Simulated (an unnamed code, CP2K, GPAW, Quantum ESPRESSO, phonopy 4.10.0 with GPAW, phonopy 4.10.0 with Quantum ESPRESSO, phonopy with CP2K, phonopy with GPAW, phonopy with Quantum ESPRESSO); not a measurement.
## CaInH3 (Pm-3m): zone-centre modes from displaced atoms

Is this structure of CaInH3 (Pm-3m) stable at the zone centre, and do the programs agree?

Calculated with Quantum ESPRESSO 7.5; DFT PBE, scalar-relativistic, plane waves, SSSP efficiency pseudopotentials (first level).

Most raw output is cut from this account.

The structure was built from a prototype and need not be the compound's stable phase.

## (1) Starting point

The structure is cubic, space group Pm-3m (No. 221). The conventional cell has a = 4.606 Å, b = 4.606 Å, c = 4.606 Å, α = 90.00°, β = 90.00°, γ = 90.00°. In has 12 H at 3.26 Å nearest. Ca has 6 H at 2.30 Å nearest. Nearest to H lie 2 Ca at 2.30 Å. Farther neighbours are not listed.

Structure file:

```cif
data_structure
_symmetry_space_group_name_H-M 'P 1'
_symmetry_Int_Tables_number 1
_cell_length_a 4.6060
_cell_length_b 4.6060
_cell_length_c 4.6060
_cell_angle_alpha 90.000
_cell_angle_beta 90.000
_cell_angle_gamma 90.000
_cell_volume 97.72
loop_
_atom_site_label
_atom_site_type_symbol
_atom_site_fract_x
_atom_site_fract_y
_atom_site_fract_z
_atom_site_occupancy
In1 In 0.00000 0.00000 0.00000 1
Ca2 Ca 0.50000 0.50000 0.50000 1
H3 H 0.50000 0.50000 0.00000 1
H4 H 0.50000 0.00000 0.50000 1
H5 H 0.00000 0.50000 0.50000 1
```

## (2) A first look

A cheap run with smearing and empty bands tells whether the crystal has a gap, which sets the smearing width and the k meshes later on.

This step: DFT PBE, scalar-relativistic, plane waves, PAW; PAW set soft_1 (unnamed code).

Input file input.yaml:

```yaml
crystal:
  lattice:
    - [4.606, 0.0, 0.0]
    - [0.0, 4.606, 0.0]
    - [0.0, 0.0, 4.606]
  atoms:
    - { symbol: In, position: [0.0, 0.0, 0.0] }
    - { symbol: Ca, position: [0.5, 0.5, 0.5] }
    - { symbol: H, position: [0.5, 0.5, 0.0] }
    - { symbol: H, position: [0.5, 0.0, 0.5] }
    - { symbol: H, position: [0.0, 0.5, 0.5] }
kpoints:
  mp_grid: { grid: [4, 4, 4] }
hamiltonian:
  xc: pbe
  pseudopotentials: { kind: paw, paw: { folder: soft_1 } }
scf:
  occupations: { method: gaussian, width: 0.1 }
output:
  forces: true
  stress: true
  eigenvalues: true
```

On the command line:

```bash
dft run input.yaml --threads 4 --pin off --max-ram 9216MiB --backend cpu --events-out ev --progress --plain --runs-dir out
```

Wall time 0.53 s (4 threads of Arm Neoverse V1, shared host); peak memory 0.32 GiB; 1.7 s of CPU time.

Numbers from this step:

* pressure: -3.184 GPa
* volume per atom: 19.54 Å³
* gap on the k-mesh: 0.6920 eV

A gap of 0.69 eV opens on this mesh, so the crystal is taken as an insulator; the start stands at -3.2 GPa.

## (3) Relaxing the cell, Quantum ESPRESSO PBE

A level has its own equilibrium cell, which is sought here; levels that aren't relaxed below take the first one's cell. Plane waves with SSSP efficiency potentials: the basis doesn't move with the atoms and converges with the cutoff.

This step: DFT PBE, scalar-relativistic, plane waves, SSSP efficiency pseudopotentials (Quantum ESPRESSO 7.5).

Input file relax.py:

```python
import os
import numpy as np
from ase.io import read, write
from ase.calculators.espresso import Espresso, EspressoProfile
from ase.constraints import FixSymmetry
from ase.optimize import BFGS
from ase.filters import FrechetCellFilter

def calculator(label):
    return Espresso(profile=EspressoProfile(command='mpirun -n 4 pw.x -nk 4', pseudo_dir=os.path.abspath('pseudo')), directory=label,
                    pseudopotentials={'In': 'In.upf', 'Ca': 'Ca.upf', 'H': 'H.upf'}, kpts=(6, 6, 6),
                    input_data=dict(ecutwfc=61.0, ecutrho=488.0, occupations='smearing', smearing='gaussian', degauss=0.002, conv_thr=1e-10,
                                    mixing_beta=0.7, electron_maxstep=200, tprnfor=True, tstress=True, disk_io='none'))

atoms = read('POSCAR')
atoms.set_constraint(FixSymmetry(atoms, symprec=1e-3))
atoms.calc = calculator('relax')
opt = BFGS(FrechetCellFilter(atoms), trajectory='relax.traj')
if not opt.run(fmax=0.002, steps=80):
    raise RuntimeError('relaxation not converged')
print('cell', atoms.cell.cellpar().round(4), 'volume per atom', round(atoms.get_volume() / len(atoms), 4))
```

Input file POSCAR:

```
In Ca H 
 1.0000000000000000
     4.6059999999999999    0.0000000000000000    0.0000000000000000
     0.0000000000000000    4.6059999999999999    0.0000000000000000
     0.0000000000000000    0.0000000000000000    4.6059999999999999
 In  Ca  H  
   1   1   3
Direct
  0.0000000000000000  0.0000000000000000  0.0000000000000000
  0.5000000000000000  0.5000000000000000  0.5000000000000000
  0.5000000000000000  0.5000000000000000  0.0000000000000000
  0.5000000000000000  0.0000000000000000  0.5000000000000000
  0.0000000000000000  0.5000000000000000  0.5000000000000000
```

On the command line:

```bash
python relax.py
```

The steps of the relaxation:

```
step  energy less that of the first step (eV)  volume (Å³)
   1                                   0.0000        97.72
   2                                  -0.0066        97.39
   3                                  -0.1544        86.37
   4                                  -0.1633        82.70
   5                                  -0.1634        82.93
   6                                  -0.1635        83.05
```

```
conventional cell, symmetrised  before  after   change
                         a (Å)   4.606  4.363   -5.3 %
                         b (Å)   4.606  4.363   -5.3 %
                         c (Å)   4.606  4.363   -5.3 %
              volume (Å³/atom)   19.54  16.61  -15.0 %
```

Final coordinates:

```xyz
5
Lattice="4.3629 0.0000 0.0000 0.0000 4.3629 0.0000 0.0000 0.0000 4.3629" Properties=species:S:1:pos:R:3 pbc="T T T"
In    0.0000    0.0000    0.0000
Ca    2.1814    2.1814    2.1814
H     2.1814    2.1814    0.0000
H     2.1814    0.0000    2.1814
H     0.0000    2.1814    2.1814
```

Numbers from this step:

```
volume per atom : 16.61 Å³
```

The cutoff is raised for this step, since the stress converges more slowly than the forces and a low one would shrink the cell.

## (4) Forces on displaced atoms, Quantum ESPRESSO PBE (own cell)

At the zone centre all cells move alike, so single atoms of the unit cell are moved, by 0.02 Å along the few directions that symmetry leaves unlike.

Input file forces.py:

```python
import os
import numpy as np
from ase.io import read, write
from ase.calculators.espresso import Espresso, EspressoProfile
from glob import glob

def calculator(label):
    return Espresso(profile=EspressoProfile(command='mpirun -n 4 pw.x -nk 4', pseudo_dir=os.path.abspath('pseudo')), directory=label,
                    pseudopotentials={'In': 'In.upf', 'Ca': 'Ca.upf', 'H': 'H.upf'}, kpts=(6, 6, 6),
                    input_data=dict(ecutwfc=45.0, ecutrho=360.0, occupations='smearing', smearing='gaussian', degauss=0.002, conv_thr=1e-10,
                                    mixing_beta=0.7, electron_maxstep=200, tprnfor=True, tstress=False, disk_io='none'))

forces = []
for name in sorted(glob('POSCAR-*')):
    atoms = read(name, format='vasp')
    atoms.calc = calculator(name.replace('POSCAR', 'disp'))
    forces.append(atoms.get_forces())
    print(name, 'energy', round(atoms.get_potential_energy(), 6), 'eV  largest force', round(float(abs(forces[-1]).max()), 5), 'eV/A', flush=True)
np.save('forces.npy', np.array(forces))
```

Input file POSCAR:

```
In Ca H 
 1.0000000000000000
     4.3628636999999983    0.0000000000000000    0.0000000000000000
     0.0000000000000000    4.3628636999999983    0.0000000000000000
     0.0000000000000000    0.0000000000000000    4.3628636999999983
 In  Ca  H  
   1   1   3
Direct
  0.0000000000000000  0.0000000000000000  0.0000000000000000
  0.4999999999999999  0.4999999999999999  0.4999999999999999
  0.4999999999999999  0.4999999999999999  0.0000000000000000
  0.4999999999999999  0.0000000000000000  0.4999999999999999
  0.0000000000000000  0.4999999999999999  0.4999999999999999
```

Input file displace.py:

```python
import phonopy
from phonopy.interface.calculator import read_crystal_structure, write_supercells_with_displacements

cell, info = read_crystal_structure('POSCAR', interface_mode='vasp')
ph = phonopy.Phonopy(cell, supercell_matrix=[1, 1, 1], primitive_matrix='P')
ph.generate_displacements(distance=0.02)
write_supercells_with_displacements('vasp', ph.supercell, ph.supercells_with_displacements)
ph.save('phonopy_disp.yaml')
print(len(ph.supercells_with_displacements), 'displaced supercells of', len(ph.supercell), 'atoms')
```

On the command line:

```bash
python displace.py
python forces.py
```

The largest force components lie between 0.019 and 0.12 eV/Å. The forces are taken at 45 Ry, well under the cutoff of the relaxation, so they carry a larger basis error.

## (5) From forces to phonons, Quantum ESPRESSO PBE (own cell)

Forces over shifts give the constants, symmetry fills in the rest, and the drift of the forces is removed so that the acoustic modes vanish at Γ.

Input file phonons.py:

```python
import numpy as np
import phonopy

ph = phonopy.load('phonopy_disp.yaml', produce_fc=False, is_nac=False)
f = np.load('forces.npy')
ph.forces = f - f.mean(axis=1, keepdims=True)
ph.produce_force_constants()
ph.symmetrize_force_constants()
ph.run_qpoints([[0, 0, 0]])
print('THz', np.round(ph.qpoints.frequencies[0], 3))
ph.set_irreps([0, 0, 0], degeneracy_tolerance=0.05)
ph.show_irreps()
```

On the command line:

```bash
python phonons.py
```

Worked out from the results:

```
highest optical zone-centre mode (no LO-TO term) : 1261 cm⁻¹
lowest optical zone-centre mode                  : -376.0 cm⁻¹
```

No LO-TO term; unit eigenvectors of the mass-weighted matrix. The modes at Γ (shares of kinetic energy by element, %) (negative means imaginary):

```
mode  frequency (cm⁻¹)  symmetry  In %  Ca %  H %
   1            -376.0       T1u     3     1   96
   2            -376.0       T1u     3     1   96
   3            -376.0       T1u     3     1   96
   4            -192.9       T2u     0     0  100
   5            -192.9       T2u     0     0  100
   6            -192.9       T2u     0     0  100
   7               0.0       T1u    73    25    2
   8               0.0       T1u    73    25    2
   9               0.0       T1u    73    25    2
  10             129.8       T1u    24    72    4
  11             129.8       T1u    24    72    4
  12             129.8       T1u    24    72    4
  13            1261.4       T1u     0     2   98
  14            1261.4       T1u     0     2   98
  15            1261.4       T1u     0     2   98
```

Displacements in mode 1 (-376.0 cm⁻¹), the largest set to 1:
```
In1 -0.02  0.00  0.00
Ca2  0.02  0.00  0.00
H3   1.00  0.05  0.00
H4   1.00  0.00 -0.02
H5   0.08  0.05 -0.02
```

Displacements in mode 6 (-192.9 cm⁻¹), the largest set to 1:
```
In1  0.00  0.00  0.00
Ca2  0.00  0.00  0.00
H3   1.00 -0.02  0.00
H4  -1.00  0.00  0.02
H5   0.00  0.02 -0.02
```

The lowest optical mode at Γ is imaginary, 376i cm⁻¹.

## (6) The level's own cell, GPAW PBE

A level has its own equilibrium cell, which is sought here; levels that aren't relaxed below take the first one's cell. Plane waves don't move with the atoms and converge with the cutoff; the PAW setups add fixed atomic parts.

This step: DFT PBE, scalar-relativistic, plane waves, GPAW PAW setups (GPAW 26.7.0).

Input file relax.py:

```python
import os
import numpy as np
from ase.io import read, write
from gpaw import GPAW, PW, FermiDirac
from ase.constraints import FixSymmetry
from ase.optimize import BFGS
from ase.filters import FrechetCellFilter

def calculator(label):
    return GPAW(mode=PW(850), xc='PBE', kpts={'size': (6, 6, 6), 'gamma': True}, occupations=FermiDirac(0.01),
                convergence={'forces': 1e-4, 'density': 1e-7}, maxiter=200, txt=label + '.txt')

atoms = read('POSCAR')
atoms.set_constraint(FixSymmetry(atoms, symprec=1e-3))
atoms.calc = calculator('relax')
opt = BFGS(FrechetCellFilter(atoms), trajectory='relax.traj')
if not opt.run(fmax=0.002, steps=80):
    raise RuntimeError('relaxation not converged')
print('cell', atoms.cell.cellpar().round(4), 'volume per atom', round(atoms.get_volume() / len(atoms), 4))
```

POSCAR is that of step 4.

On the command line:

```bash
mpirun -n 4 gpaw python relax.py
```

Relaxation path:

```
step  energy less that of the first step (eV)  volume (Å³)
   1                                   0.0000        83.05
   2                                   0.0000        83.06
   3                                  -0.0002        83.61
   4                                  -0.0002        83.53
```

```
conventional cell, symmetrised  before  after  change
                         a (Å)   4.363  4.371  +0.2 %
                         b (Å)   4.363  4.371  +0.2 %
                         c (Å)   4.363  4.371  +0.2 %
              volume (Å³/atom)   16.61  16.71  +0.6 %
```

The relaxed structure:

```
In Ca H
1.0
     4.37139    0.00000    0.00000
     0.00000    4.37139    0.00000
     0.00000    0.00000    4.37139
In Ca H
1 1 3
Direct
  0.00000 0.00000 0.00000
  0.50000 0.50000 0.50000
  0.50000 0.50000 0.00000
  0.50000 0.00000 0.50000
  0.00000 0.50000 0.50000
```

Worked out from the results:

```
volume per atom : 16.71 Å³
```

Its volume is 0.6 % above that of the first level. The cutoff is raised for this step, since the stress converges more slowly than the forces and a low one would shrink the cell.

## (7) Forces on displaced atoms, GPAW PBE (own cell)

Input file forces.py:

```python
import os
import numpy as np
from ase.io import read, write
from gpaw import GPAW, PW, FermiDirac
from glob import glob
from ase.parallel import parprint, world

def calculator(label):
    return GPAW(mode=PW(650), xc='PBE', kpts={'size': (6, 6, 6), 'gamma': True}, occupations=FermiDirac(0.01),
                convergence={'forces': 1e-4, 'density': 1e-7}, maxiter=200, txt=label + '.txt')

forces = []
for name in sorted(glob('POSCAR-*')):
    atoms = read(name, format='vasp')
    atoms.calc = calculator(name.replace('POSCAR', 'disp'))
    forces.append(atoms.get_forces())
    parprint(name, 'energy', round(atoms.get_potential_energy(), 6), 'eV  largest force', round(float(abs(forces[-1]).max()), 5), 'eV/A', flush=True)
if world.rank == 0:
    np.save('forces.npy', np.array(forces))
```

Input file POSCAR:

```
In Ca H 
 1.0000000000000000
     4.3713879999999996    0.0000000000000000    0.0000000000000000
     0.0000000000000000    4.3713879999999996    0.0000000000000000
     0.0000000000000000    0.0000000000000000    4.3713879999999996
 In  Ca  H  
   1   1   3
Direct
  0.0000000000000000  0.0000000000000000  0.0000000000000000
  0.5000000000000000  0.5000000000000000  0.5000000000000000
  0.5000000000000000  0.5000000000000000  0.0000000000000000
  0.5000000000000000  0.0000000000000000  0.5000000000000000
  0.0000000000000000  0.5000000000000000  0.5000000000000000
```

displace.py is that of step 4.

On the command line:

```bash
python displace.py
mpirun -n 4 gpaw python forces.py
```

Hardware: 4 MPI ranks.

Numbers from this step:

```
net force left over, by displaced cell : 4.00e-5, 0, 1.00e-5 eV/Å
```

The largest force components lie between 0.019 and 0.12 eV/Å. The forces are taken at 650 eV, well under the cutoff of the relaxation, so they carry a larger basis error.

## (8) Force constants by phonopy, GPAW PBE (own cell)

phonons.py is that of step 5.

On the command line:

```bash
python phonons.py
```

Worked out from the results:

| Property | Result |
| --- | --- |
| highest optical zone-centre mode (no LO-TO term) | 1258 cm⁻¹ |
| lowest optical zone-centre mode | -377.1 cm⁻¹ |

No LO-TO term; unit eigenvectors of the mass-weighted matrix. Modes at Γ, with each element's share of the kinetic energy (negative means imaginary):

```
mode  frequency (cm⁻¹)  symmetry  In %  Ca %  H %
   1            -377.1       T1u     3     1   96
   2            -377.1       T1u     3     1   96
   3            -377.1       T1u     3     1   96
   4            -196.0       T2u     0     0  100
   5            -196.0       T2u     0     0  100
   6            -196.0       T2u     0     0  100
   7               0.0       T1u    73    25    2
   8               0.0       T1u    73    25    2
   9               0.0       T1u    73    25    2
  10             130.5       T1u    24    72    4
  11             130.5       T1u    24    72    4
  12             130.5       T1u    24    72    4
  13            1258.5       T1u     0     2   98
  14            1258.5       T1u     0     2   98
  15            1258.5       T1u     0     2   98
```

The highest optical mode goes from 1261.4 cm⁻¹ in the first level to 1258.5 cm⁻¹, in a cell 0.6 % larger, which alone would push it that way.

## (9) The two compared: Quantum ESPRESSO PBE SSSP efficiency 45 (own cell) and GPAW PBE 650 (own cell)

Both runs label their modes, so like is set beside like.

Worked out from the results:

```
root-mean-square difference : 2.22 cm⁻¹
largest difference          : 3.11 cm⁻¹
```

Optical modes, paired by symmetry label. Frequencies side by side, by row:

```
q (reciprocal lattice)  mode  Quantum ESPRESSO PBE SSSP efficiency 45 (own cell) (cm⁻¹)  GPAW PBE 650 (own cell) (cm⁻¹)
                 0 0 0     1                                                       -376                          -377.1
                 0 0 0     2                                                       -376                          -377.1
                 0 0 0     3                                                       -376                          -377.1
                 0 0 0     4                                                     -192.9                            -196
                 0 0 0     5                                                     -192.9                            -196
                 0 0 0     6                                                     -192.9                            -196
                 0 0 0    10                                                      129.8                           130.5
                 0 0 0    11                                                      129.8                           130.5
                 0 0 0    12                                                      129.8                           130.5
                 0 0 0    13                                                       1261                            1258
                 0 0 0    14                                                       1261                            1258
                 0 0 0    15                                                       1261                            1258
```

The largest difference on the solved modes is 3.1 cm⁻¹, 0.25 % of the first level's highest frequency, on a mode that goes from 193i to 196i cm⁻¹.

## (10) Displaced cells, GPAW PBE szp(dzp)

Atomic orbitals (szp(dzp)) on a grid make a smaller and less complete basis than plane waves.

This step: DFT PBE, scalar-relativistic, numerical atomic orbitals (szp(dzp)), GPAW PAW setups (GPAW 26.7.0).

forces.py: that of step 7 with these lines changed.

```diff
@@ -3,3 +3,3 @@
 from ase.io import read, write
-from gpaw import GPAW, PW, FermiDirac
+from gpaw import GPAW, FermiDirac
 from glob import glob
@@ -8,4 +8,4 @@
 def calculator(label):
-    return GPAW(mode=PW(650), xc='PBE', kpts={'size': (6, 6, 6), 'gamma': True}, occupations=FermiDirac(0.01),
-                convergence={'forces': 1e-4, 'density': 1e-7}, maxiter=200, txt=label + '.txt')
+    return GPAW(mode='lcao', basis='szp(dzp)', h=0.14, xc='PBE', kpts={'size': (6, 6, 6), 'gamma': True},
+                occupations=FermiDirac(0.01), convergence={'density': 1e-7}, maxiter=200, txt=label + '.txt')
```

Input file POSCAR:

```
In Ca H 
 1.0000000000000000
     4.3628636999999983    0.0000000000000000    0.0000000000000000
     0.0000000000000000    4.3628636999999983    0.0000000000000000
     0.0000000000000000    0.0000000000000000    4.3628636999999983
 In  Ca  H  
   1   1   3
Direct
  0.0000000000000000  0.0000000000000000  0.0000000000000000
  0.4999999999999999  0.4999999999999999  0.4999999999999999
  0.4999999999999999  0.4999999999999999  0.0000000000000000
  0.4999999999999999  0.0000000000000000  0.4999999999999999
  0.0000000000000000  0.4999999999999999  0.4999999999999999
```

displace.py is that of step 7.

On the command line:

```bash
python displace.py
mpirun -n 4 gpaw python forces.py
```

Worked out from the results:

- net force left over, by displaced cell: 0.00395, 0.00227, 0.00513 eV/Å

The largest force components lie between 0.021 and 0.12 eV/Å. The forces don't sum to zero: up to 0.0051 eV/Å is left over, a ripple of the grid that the frequencies inherit.

## (11) Force constants by phonopy, GPAW PBE szp(dzp)

phonons.py is that of step 8.

On the command line:

```bash
python phonons.py
```

Numbers from this step:

| Property | Result |
| --- | --- |
| highest optical zone-centre mode (no LO-TO term) | 1290 cm⁻¹ |
| lowest optical zone-centre mode | -353.6 cm⁻¹ |

No LO-TO term; unit eigenvectors of the mass-weighted matrix. The modes at Γ (shares of kinetic energy by element, %) (negative means imaginary):

```
mode  frequency (cm⁻¹)  symmetry  In %  Ca %  H %
   1            -353.6       T1u     4     1   95
   2            -353.6       T1u     4     1   95
   3            -353.6       T1u     4     1   95
   4               0.0       T1u    73    25    2
   5               0.0       T1u    73    25    2
   6               0.0       T1u    73    25    2
   7             101.2       T2u     0     0  100
   8             101.2       T2u     0     0  100
   9             101.2       T2u     0     0  100
  10             135.3       T1u    24    72    5
  11             135.3       T1u    24    72    5
  12             135.3       T1u    24    72    5
  13            1289.8       T1u     0     2   98
  14            1289.8       T1u     0     2   98
  15            1289.8       T1u     0     2   98
```

The highest optical mode goes from 1261 cm⁻¹ in the first level to 1290 cm⁻¹ in the same cell.

(Continued in part 2 of 2.)

[Host names and launcher messages were left out of these logs when they were recorded.]

[Logs are printed without paths, hosts, clocks, repeated set-up lines and the standing remarks that a program may print on its own settings, such as how far it seeks lower states.]

[Hosts, paths, dates, database ids (printed as entryN), source tags and the programs' standing remarks are cut or masked in the printed files.]
